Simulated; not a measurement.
# Simulated STM of W(100)-(3x1)-Li, hollow site, part 3 of 3

Wanted: filled- and empty-state images of W(100)-(3x1)-Li, hollow site.

Plane-wave DFT, PBE, built-in PAW (the session's first sound run).

So far. Step 2 (Relaxing the slab): The work function of the upper face is 3.65 eV.

## Step 3: Band densities for the images (continued)

Level of this step: plane-wave DFT, PBE, built-in PAW; Tersoff-Hamann images.

Band density in the ca plane at fractional y = 0.500, with atoms of W and Li within 0.2 Å of it.

Ten steps, logarithmic in the rise over the least value, from '0' (0.00 × 1e-2 Å⁻³) to '9' (3.85 × 1e-2 Å⁻³), each cell a mean:
```
99987655566666666667999887543211000000000000
88888777766677787777888876543210000000000000
77777888876777998877777765432110000000000000
66666898976766888966666655432100000000000000
66667888976666898976666654322100000000000000
77777788876666888877777654321100000000000000
89887666666766666777888765321100000000000000
99986555566765545567898765321100000000000000
99986655566766555667898765321100000000000000
88877777766766777777887764321100000000000000
77777889976667898976666654321100000000000000
66666898976666889966666654332100000000000000
66677888976777898876666665432110000000000000
77888888876677898777788766532110000000000000
89987666666666676677899876543210000000000000
99986555566666555668999987653211000000000000
99986655666666556678999987654321000000000000
88877777766777777888888877654321000000000000
77777889976777998887777666554321000000000000
66666898976677899976655576444321000000000000
66677889976777899976666576444321000000000000
77777788876777888887777776654321000000000000
89887666666776666778899887654321000000000000
99986555566666555678999987654211000000000000
```
Columns run along c (16.0 Å, from fractional 0.30 to 0.93 of the cell), rows up along a (9.5 Å). Atoms in or near the plane, at fractional coordinates: W at (0.40, 0.17), W at (0.40, 0.50), W at (0.40, 0.83), W at (0.53, 0.17), W at (0.53, 0.50), W at (0.53, 0.83), Li at (0.65, 0.17).

Band density in the ca plane at fractional y = 0.500, with atoms of W and Li within 0.2 Å of it.

Ten steps, logarithmic in the rise over the least value, from '0' (0.00 Å⁻³) to '9' (0.13 Å⁻³), each cell a mean:
```
78876655566666655667888766542210000000000000
77777776776667776777777765432110000000000000
66678998987667998987766654322100000000000000
55677899986666899977665554321100000000000000
56677999986667999977665544321100000000000000
66778888887667888887766554321000000000000000
77777655666666655677777654321000000000000000
78876544556666544567887654321000000000000000
78876654566666545667787654321000000000000000
77777776776667766777776654321000000000000000
66678998987667998987766554321000000000000000
55677899986666899976665544321100000000000000
56677999986667999977666554321100000000000000
67778888886667887887777655432100000000000000
77777655666666665677787765432110000000000000
88876544556666545567888776543210000000000000
78876555566666545677888776543211000000000000
77777776776667776888777766543211000000000000
66678998987667998987766655443211000000000000
56677899986666899977665476343221000000000000
56677999986667999987765565443221000000000000
66778888887667887888777665543211000000000000
77777655666666655778888776543211000000000000
88876544556666545667888776543210000000000000
```
Columns run along c (16.0 Å, from fractional 0.30 to 0.93 of the cell), rows up along a (9.5 Å). Atoms in or near the plane, at fractional coordinates: W at (0.40, 0.17), W at (0.40, 0.50), W at (0.40, 0.83), W at (0.53, 0.17), W at (0.53, 0.50), W at (0.53, 0.83), Li at (0.65, 0.17).

By hand: a state at energy E under a flat barrier decays with κ = 0.512 √(barrier in eV) Å⁻¹. For the window at +0.05 V the mean barrier is 3.65 − (+0.03) = 3.63 eV, so κ = 0.98 Å⁻¹ for states at the zone centre; the fit gives 1.01 Å⁻¹. It is larger, as for states with momentum along the surface, which decay faster.

Over the biases and setpoints the corrugation runs from 0.66 to 1.2 Å.

## Step 4: The same run with other settings

A run with a changed input: it repeats the earlier run that gave the images with kpoints.mp_grid.grid from [8, 20, 1] to [2, 5, 1]; its output block differs too.

File input.yaml:

```yaml
crystal:
  lattice:
    - [9.48, 0.0, 0.0]
    - [0.0, 3.16, 0.0]
    - [0.0, 0.0, 25.2574209661]
  atoms:
    - { symbol: W, position: [1.7e-09, 0.0, 0.3365347559] }
    - { symbol: W, position: [0.3333333317, 0.0, 0.3365347559] }
    - { symbol: W, position: [0.6666666667, 0.0, 0.3365347559] }
    - { symbol: W, position: [0.1666666667, 0.5, 0.3990906282] }
    - { symbol: W, position: [0.5000000017, 0.5, 0.3990906282] }
    - { symbol: W, position: [0.8333333317, 0.5, 0.3990906282] }
    - { symbol: W, position: [0.0011835547, 0.0, 0.4620805617] }
    - { symbol: W, position: [0.3321497787, 0.0, 0.4620805617] }
    - { symbol: W, position: [0.6666666667, 0.0, 0.4612952144] }
    - { symbol: W, position: [0.1666666667, 0.5, 0.5281399212] }
    - { symbol: W, position: [0.5008865489, 0.5, 0.5255079855] }
    - { symbol: W, position: [0.8324467844, 0.5, 0.5255079855] }
    - { symbol: W, position: [-0.0103963297, 0.0, 0.5842889276] }
    - { symbol: W, position: [0.343729663, 0.0, 0.5842889276] }
    - { symbol: W, position: [0.6666666667, 0.0, 0.5836091289] }
    - { symbol: Li, position: [0.1666666667, 0.5, 0.6514865798] }
kpoints:
  mp_grid: { grid: [2, 5, 1] }
hamiltonian:
  xc: pbe
scf:
  occupations: { method: fermi_dirac, width: 0.05 }
  convergence: { dr2_threshold: 1.0e-09 }
  n_extra_bands: 31
efield:
  axis: 3
  dipole_correction: true
  ramp_position: 0.97
  ramp_width: 0.06
output:
  band_densities: [{ e_range: [-0.4, 0] }, { e_range: [0, 0.4] }]
  write_potential: true
  write_density: true
  volumetric_format: npy
```

Command:

```
dft run input.yaml --threads 4 --pin off --max-ram 6144MiB --backend cpu --events-out ev --progress --plain --runs-dir out
```

Numbers of over 12 decimals in the logs are rounded to 6 here.

What it wrote:

```text
[...]
Crystal: 16 atoms, lattice volume = 756.632 Å³
Basis set: ecut = 420 eV, 14845 PW (Γ)
Bands: 138, of which v1, the nominal top of the filled ones, is band 107 counted from 1 (106 counted from 0)
Symmetry: 4 space group operations
[...]
k-points: 6 of 10
[...]
SCF iter   1: F=—  HF=-155962.323006 eV  |F-HF|=—  |Δ(HF+E_count)|=         —  Δρ=6.04e-3  dr2=1.02e0  ethr=1.77e-3  p=0.141 e·Å  D=3.36e-2 V/Å  ΔV_dip=-0.85 eV  dr2_dipole=8.56e-2  V_vac-E_F(+/−)=3.51/4.36 eV  ⟨swp⟩=10.3  Hψ=4043  notcnv=0  defer=31
[...]
SCF iter  12: F=-155962.240821 eV  HF=-155962.240821 eV  |F-HF|=1.75e-10  |Δ(HF+E_count)|=   4.89e-9  Δρ=2.02e-7  dr2=5.36e-10  ethr=1.00e-12  p=0.098 e·Å  D=2.34e-2 V/Å  ΔV_dip=-0.59 eV  dr2_dipole=9.10e-13  V_vac-E_F(+/−)=3.64/4.23 eV  ⟨swp⟩=13.5  Hψ=3441  notcnv=0
SCF 1 converged in 12 iterations: F = -155962.240821 eV  dr2 = 5.36e-10
[...]
SCF converged after 12 iterations
Free energy (F): -155962.240821 eV
[...]
Internal energy: -155962.071758 eV  (E = F + TS)
E sigma→0 (E₀):  -155962.156290 eV
Entropy (-TS):   -0.169064 eV (-10.566 meV/atom)
Fermi energy:    4.566379 eV
Dipole field:    D = 0.023421 V/Å  (p = 0.097931 e·Å, saw-weighted, corrected)
Work function:   Φ+ = 3.6405 eV   Φ− = 4.2321 eV
[...]
--- Band table (eV; the first three rows and the last of 6) ---
  k-point 0: bands = [... 103 lower, 3.9338, 3.9947, 4.2569, 4.4428, 4.5932, 4.6802, 4.7258, 4.9606, ... 27 higher]
  k-point 1: bands = [... 103 lower, 4.0593, 4.1313, 4.2378, 4.3975, 4.4182, 4.5843, 4.6547, 4.8382, ... 27 higher]
  k-point 2: bands = [... 103 lower, 4.5477, 4.6953, 4.7635, 4.7785, 4.9126, 5.1732, 5.2713, 5.2972, ... 27 higher]
  k-point 5: bands = [... 103 lower, 4.4028, 4.5514, 4.6381, 4.6729, 4.6833, 5.2871, 5.4426, 5.7255, ... 27 higher]
--- Band densities, each state counted as filled ---
  window                                       electrons  max residual (eV)  cut levels
  e_range: [-0.4, 0]                            6.200000             2.9e-6           0
  e_range: [0, 0.4]                             6.200000             1.4e-5           0
```

Elapsed: 17 s, on 4 threads of Intel Xeon Platinum 8488C (Sapphire Rapids), shared host; peak memory 2.3 GiB.

| quantity | this run | earlier run | difference |
| --- | --- | --- | --- |
| work function, upper face (eV) | 3.641 | 3.653 | -0.012 |
| work function, lower face (eV) | 4.232 | 4.228 | 0.0044 |
| dipole along the normal (e·Å) | 0.09793 | 0.09514 | 0.0028 |
| decay constant at -0.4 V (Å⁻¹) | 1.052 | 1.046 | 0.0066 |
| corrugation at -0.4 V, setpoint from 3.5 Å (Å) | 0.9877 | 0.8991 | 0.089 |
| decay constant at +0.4 V (Å⁻¹) | 1.003 | 0.9957 | 0.0072 |
| corrugation at +0.4 V, setpoint from 3.5 Å (Å) | 0.6487 | 0.7799 | -0.13 |

What moves beyond 0.01 in its unit (for the dipole 0.5 % and 5e-5 e·Å, for corrugations under 0.1 Å a tenth of their size): corrugation at +0.4 V, setpoint from 3.5 Å (-0.131 Å), corrugation at -0.4 V, setpoint from 3.5 Å (+0.0886 Å), dipole along the normal (+0.00279 e·Å) and work function, upper face (-0.0125 eV).

The change shows in the results, which are not taken further.

## Step 5: Varying the input

Another changed input: it repeats the earlier run that gave the images with scf.eigensolver.kind to davidson, basis.precision to f64, scf.occupations.width from 0.05 removed and scf.occupations.method from fermi_dirac to tetrahedron; its output block differs too.

input.yaml, as its differences from that of step 4:

```diff
@@ -23,3 +23,3 @@
 kpoints:
-  mp_grid: { grid: [2, 5, 1] }
+  mp_grid: { grid: [8, 20, 1] }
 hamiltonian:
@@ -27,5 +27,6 @@
 scf:
-  occupations: { method: fermi_dirac, width: 0.05 }
+  occupations: { method: tetrahedron }
   convergence: { dr2_threshold: 1.0e-09 }
   n_extra_bands: 31
+  eigensolver: { kind: davidson }
 efield:
@@ -40 +41,3 @@
   volumetric_format: npy
+basis:
+  precision: f64
```

What it wrote:

```text
[...]
davidson cushion auto → on  (no smearing: the cushion is to keep the highest requested band from converging to the state above it; pin scf.eigensolver.cushion to override)
Crystal: 16 atoms, lattice volume = 756.632 Å³
Basis set: ecut = 420 eV, 14845 PW (Γ)
Bands: 138, of which v1, the nominal top of the filled ones, is band 107 counted from 1 (106 counted from 0)
Symmetry: 4 space group operations
[...]
k-points: 55 of 160
[...]
SCF iter   1: F=—  HF=-155962.396690 eV  |F-HF|=—  |Δ(HF+E_count)|=         —  Δρ=5.88e-3  dr2=8.22e-1  ethr=1.77e-3  p=0.141 e·Å  D=3.36e-2 V/Å  ΔV_dip=-0.85 eV  dr2_dipole=2.95e-2  V_vac-E_F(+/−)=3.53/4.38 eV  ⟨swp⟩=7.5  Hψ=32406  notcnv=0
[...]
SCF iter  42: F=-155962.319372 eV  HF=-155962.319372 eV  |F-HF|=4.07e-10  |Δ(HF+E_count)|=   1.37e-8  Δρ=1.32e-7  dr2=5.32e-10  ethr=4.71e-12 (applied; sched 1.00e-12)  p=0.093 e·Å  D=2.22e-2 V/Å  ΔV_dip=-0.56 eV  dr2_dipole=9.54e-14  V_vac-E_F(+/−)=3.65/4.21 eV  ⟨swp⟩=2.0  Hψ=16721  notcnv=0
SCF 1 converged in 42 iterations: F = -155962.319372 eV  dr2 = 5.32e-10
[...]
SCF converged after 42 iterations
Stability not checked: this state was not tested for a lower state beside it, because cold or Methfessel-Paxton smearing, or corrected tetrahedra, fill the levels in a way that the test cannot read (fill_not_monotonic; see scf.lower_state_search)
Free energy (F): -155962.319372 eV
[...]
Internal energy: -155962.319343 eV  (E = F + TS)
E sigma→0 (E₀):  -155962.319372 eV
Entropy (-TS):   -0.000029 eV (-0.002 meV/atom)
Fermi energy:    4.562742 eV
Dipole field:    D = 0.022214 V/Å  (p = 0.092884 e·Å, saw-weighted, corrected)
Work function:   Φ+ = 3.6491 eV   Φ− = 4.2101 eV
[...]
--- Band table (eV; the first three rows and the last of 55) ---
  k-point 0: bands = [... 103 lower, 3.9491, 4.0154, 4.2730, 4.4601, 4.6126, 4.6985, 4.7445, 4.9779, ... 27 higher]
  k-point 1: bands = [... 103 lower, 4.0184, 4.0552, 4.2427, 4.3799, 4.4627, 4.7633, 4.8025, 4.9346, ... 27 higher]
  k-point 2: bands = [... 103 lower, 4.0152, 4.0770, 4.2141, 4.3095, 4.5241, 4.5729, 4.6078, 5.0746, ... 27 higher]
  k-point 54: bands = [... 103 lower, 4.5486, 4.5851, 4.6484, 4.8584, 4.9721, 5.3113, 5.8027, 5.8706, ... 27 higher]
--- Band densities, each state counted as filled ---
  window                                       electrons  max residual (eV)  cut levels
  e_range: [-0.4, 0]                            6.775000             2.7e-6           0
  e_range: [0, 0.4]                             6.162500             2.9e-6           0
```

Elapsed: 11 min, on 4 threads; peak memory 3.9 GiB; 44 min of CPU time.

This step gave:

```
work function, upper face      : 3.649 eV
work function, lower face      : 4.210 eV
dipole along the normal        : 0.09288 e·Å
decay constant at +0.4 V       : 0.9953 Å⁻¹
step between the vacuum levels : -0.5611 eV
```

Tip height over the top atom over a1 and a2. Constant current at the density 2.266e-05 e/Å^3, sample bias -0.4 V.

Values in Å, 12 rows by 16 columns, each cell a mean:
```
3.67 3.76 3.82 3.82 3.76 3.64 3.48 3.31 3.11 2.99 2.94 2.96 3.05 3.22 3.41 3.57
3.66 3.76 3.81 3.81 3.76 3.64 3.48 3.31 3.11 2.99 2.94 2.96 3.05 3.22 3.41 3.57
3.66 3.75 3.81 3.80 3.75 3.63 3.48 3.31 3.11 2.99 2.94 2.96 3.05 3.22 3.41 3.57
3.65 3.75 3.80 3.79 3.74 3.63 3.47 3.30 3.11 2.99 2.94 2.96 3.05 3.22 3.40 3.56
3.65 3.74 3.79 3.79 3.74 3.62 3.47 3.30 3.11 2.99 2.94 2.96 3.05 3.22 3.40 3.56
3.64 3.74 3.79 3.78 3.73 3.62 3.47 3.30 3.11 2.99 2.94 2.96 3.05 3.22 3.40 3.56
3.65 3.74 3.79 3.78 3.73 3.62 3.47 3.30 3.11 2.99 2.94 2.96 3.05 3.22 3.40 3.56
3.65 3.74 3.79 3.79 3.74 3.62 3.47 3.30 3.11 2.99 2.94 2.96 3.05 3.22 3.40 3.56
3.65 3.75 3.80 3.80 3.75 3.63 3.47 3.31 3.11 2.99 2.94 2.96 3.05 3.22 3.40 3.56
3.66 3.76 3.81 3.81 3.75 3.63 3.48 3.31 3.11 2.99 2.94 2.96 3.05 3.22 3.41 3.57
3.66 3.76 3.82 3.81 3.76 3.64 3.48 3.31 3.11 2.99 2.94 2.96 3.05 3.22 3.41 3.57
3.67 3.77 3.82 3.82 3.76 3.64 3.48 3.31 3.11 2.99 2.94 2.96 3.05 3.22 3.41 3.57
```
Columns: a1 from 0 to 0.984; rows upwards: a2 from 0 to 0.958.

Tip height over the top atom over a1 and a2. Constant current at the density 2.243e-05 e/Å^3, sample bias +0.4 V.

Values in Å, 12 rows by 16 columns, each cell a mean:
```
3.67 3.74 3.78 3.78 3.74 3.65 3.51 3.36 3.19 3.08 3.03 3.05 3.14 3.29 3.45 3.59
3.66 3.74 3.78 3.77 3.73 3.64 3.51 3.36 3.19 3.08 3.03 3.05 3.13 3.29 3.45 3.59
3.66 3.73 3.77 3.77 3.73 3.64 3.51 3.36 3.18 3.08 3.02 3.05 3.13 3.29 3.45 3.58
3.65 3.72 3.76 3.76 3.72 3.63 3.50 3.36 3.18 3.07 3.02 3.04 3.13 3.28 3.44 3.58
3.65 3.72 3.75 3.75 3.71 3.63 3.50 3.36 3.18 3.07 3.02 3.04 3.13 3.28 3.44 3.58
3.64 3.71 3.75 3.75 3.71 3.63 3.50 3.36 3.18 3.07 3.02 3.04 3.13 3.28 3.44 3.57
3.65 3.71 3.75 3.75 3.71 3.63 3.50 3.36 3.18 3.07 3.02 3.04 3.13 3.28 3.44 3.57
3.65 3.72 3.75 3.75 3.72 3.63 3.50 3.36 3.18 3.07 3.02 3.04 3.13 3.28 3.44 3.58
3.65 3.73 3.76 3.76 3.72 3.63 3.51 3.36 3.18 3.07 3.02 3.05 3.13 3.28 3.45 3.58
3.66 3.73 3.77 3.77 3.73 3.64 3.51 3.36 3.18 3.08 3.03 3.05 3.13 3.29 3.45 3.59
3.66 3.74 3.78 3.78 3.74 3.64 3.51 3.36 3.19 3.08 3.03 3.05 3.14 3.29 3.45 3.59
3.67 3.74 3.78 3.78 3.74 3.65 3.51 3.36 3.19 3.08 3.03 3.05 3.14 3.29 3.45 3.59
```
Columns: a1 from 0 to 0.984; rows upwards: a2 from 0 to 0.958.

| quantity | this run | earlier run | difference |
| --- | --- | --- | --- |
| work function, upper face (eV) | 3.649 | 3.653 | -0.0039 |
| work function, lower face (eV) | 4.210 | 4.228 | -0.018 |
| dipole along the normal (e·Å) | 0.09288 | 0.09514 | -0.0023 |
| decay constant at -0.4 V (Å⁻¹) | 1.046 | 1.046 | -1.7e-4 |
| corrugation at -0.4 V, setpoint from 3.5 Å (Å) | 0.8988 | 0.8991 | -2.8e-4 |
| decay constant at +0.4 V (Å⁻¹) | 0.9953 | 0.9957 | -4.4e-4 |
| corrugation at +0.4 V, setpoint from 3.5 Å (Å) | 0.7785 | 0.7799 | -0.0014 |

What moves beyond 0.01 in its unit (for the dipole 0.5 % and 5e-5 e·Å, for corrugations under 0.1 Å a tenth of their size): dipole along the normal (-0.00226 e·Å) and work function, lower face (-0.0176 eV).

## Step 6: Results

| Item | Value |
| --- | --- |
| work function | 3.65 eV |
| filled states, sample bias -0.05 V, setpoint the mean density at 3.5 Å | corrugation 0.66 Å, highest 1.6 Å off the nearest upper atom (Li) |
| filled states, sample bias -0.4 V, setpoint the mean density at 3.5 Å | corrugation 0.90 Å, highest 1.6 Å off the nearest upper atom (Li) |
| filled states, sample bias -1.2 V, setpoint the mean density at 3.5 Å | corrugation 0.92 Å, highest 1.6 Å off the nearest upper atom (Li) |
| empty states, sample bias +0.05 V, setpoint the mean density at 3.5 Å | corrugation 0.85 Å, highest 1.6 Å off the nearest upper atom (Li) |
| empty states, sample bias +0.4 V, setpoint the mean density at 3.5 Å | corrugation 0.78 Å, highest 1.6 Å off the nearest upper atom (Li) |
| empty states, sample bias +1.2 V, setpoint the mean density at 3.5 Å | corrugation 1.2 Å, highest 1.6 Å off the nearest upper atom (Li) |

In words: The bright spots lie over a site between the upper atoms in the filled states and over a site between the upper atoms in the empty states, with corrugations from 0.66 to 1.2 Å. Between 3 and 5 Å the density falls as exp(−2κz) with κ from 0.94 to 1.06 Å⁻¹, so the current drops by a factor of 6.6 to 8.3 per ångström. Windows of 0.1 eV or less hold few states of the mesh, so their images are sensitive to sampling. The Tersoff-Hamann model takes an s-wave tip and leaves out forces between tip and sample. The in-plane cell was held at the value typed in, not relaxed. Spin-orbit coupling is left out, which matters for the bands of elements this heavy.

[Logs are printed without paths, hosts, clocks, repeated set-up lines and the standing remarks that a program may print on its own settings, such as how far it seeks lower states.]

[Hosts, paths, dates, database ids (printed as entryN), source tags and the programs' standing remarks are cut or masked in the printed files.]
